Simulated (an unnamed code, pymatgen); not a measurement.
# Indexing a powder pattern

Radiation: neutrons of λ = 1.5402 Å. One phase. Its formula is V2Ga4Pt. Its calculated density is 8.84 g/cm³.

The pattern is calculated, not measured: kinematic powder neutron diffraction, constant wavelength, bound coherent scattering lengths of natural elements, Lorentz factor 1/(sin² θ cos θ), nuclear scattering alone (pymatgen; isotropic B of 0.18 Å² (Pt), 0.22 Å² (Ga) and 0.31 Å² (V)). Listed are lines of intensity 2 or more between 0° and 70°.

2θ in degrees (relative intensity): 19.622 (39), 21.778 (4.3), 27.889 (43), 33.833 (77), 35.660 (86), 39.413 (16), 39.851 (76), 44.396 (30), 44.794 (4.6), 45.866 (88), 53.246 (100), 54.535 (7.8), 57.296 (3.5), 57.627 (27), 61.487 (16), 61.718 (33), 62.351 (4.2), 65.210 (3.3), 68.525 (47), 69.043 (45)

Q: What are the crystal system, the lattice parameters and the possible space groups?

A cell with tetragonal axes accounts for every line: 1/d² = (h² + k²)/a² + l²/c². Least squares over the listed lines gives 1/a² = 0.024480 and 1/c² = 0.035692 Å⁻².

| 2θ (°) | 1/d² obs | hkl | 1/d² calc |
| --- | --- | --- | --- |
| 19.622 | 0.04896 | 110 | 0.04896 |
| 21.778 | 0.06017 | 101 | 0.06017 |
| 27.889 | 0.09792 | 200 | 0.09792 |
| 33.833 | 0.14277 | 002 | 0.14277 |
| 35.660 | 0.15809 | 211 | 0.15809 |
| 39.413 | 0.19173 | 112 | 0.19173 |
| 39.851 | 0.19584 | 220 | 0.19584 |
| 44.396 | 0.24069 | 202 | 0.24069 |
| 44.794 | 0.24480 | 310 | 0.24480 |
| 45.866 | 0.25601 | 301 | 0.25601 |
| 53.246 | 0.33860 | 222 | 0.33861 |
| 54.535 | 0.35393 | 321 | 0.35393 |
| 57.296 | 0.38757 | 312 | 0.38757 |
| 57.627 | 0.39168 | 400 | 0.39168 |
| 61.487 | 0.44064 | 330 | 0.44064 |
| 61.718 | 0.44363 | 213 | 0.44363 |
| 62.351 | 0.45185 | 411 | 0.45185 |
| 65.210 | 0.48959 | 420 | 0.48960 |
| 68.525 | 0.53444 | 402 | 0.53444 |
| 69.043 | 0.54155 | 303 | 0.54155 |

Cell: a = 6.3914 Å, c = 5.2932 Å; volume 216.2 Å³.

All indices obey h+k+l=2n, so the lattice is body-centred (I). The space group sets no further condition on zones or rows. Absences alone leave I4, I-4, I4/m, I422, I4mm, I-4m2, I-42m and I4/mmm; intensities must choose among them.

Z = ρV/(1.6605 M) = 8.84 × 216.2/(1.6605 × 575.86) = 2.00, so Z = 2.

The structure behind the pattern is V₂Ga₄Pt in I4/mmm (no. 139):

| site | atom | x | y | z |
| --- | --- | --- | --- | --- |
| 2a | Pt | 0 | 0 | 0 |
| 8h | Ga | 0.7861 | 0.2139 | 1/2 |
| 4d | V | 1/2 | 0 | 1/4 |

A made-up structure: cell and coordinates come from a PBE relaxation of a made-up starting structure.

Run times and hardware (V2Ga4Pt), all on 4 threads of Arm Neoverse V1, shared host:

| program | run | level | atoms | k-mesh | cutoff | wall time |
| --- | --- | --- | --- | --- | --- | --- |
| pymatgen | neutron powder pattern | – | – | – | – | 1.8 s |
| unnamed code | cell relaxation | PBE, spin-polarised | 7 | 7×7×7 | 420 eV | 75 s |

[A formula made up here can match a known compound.]
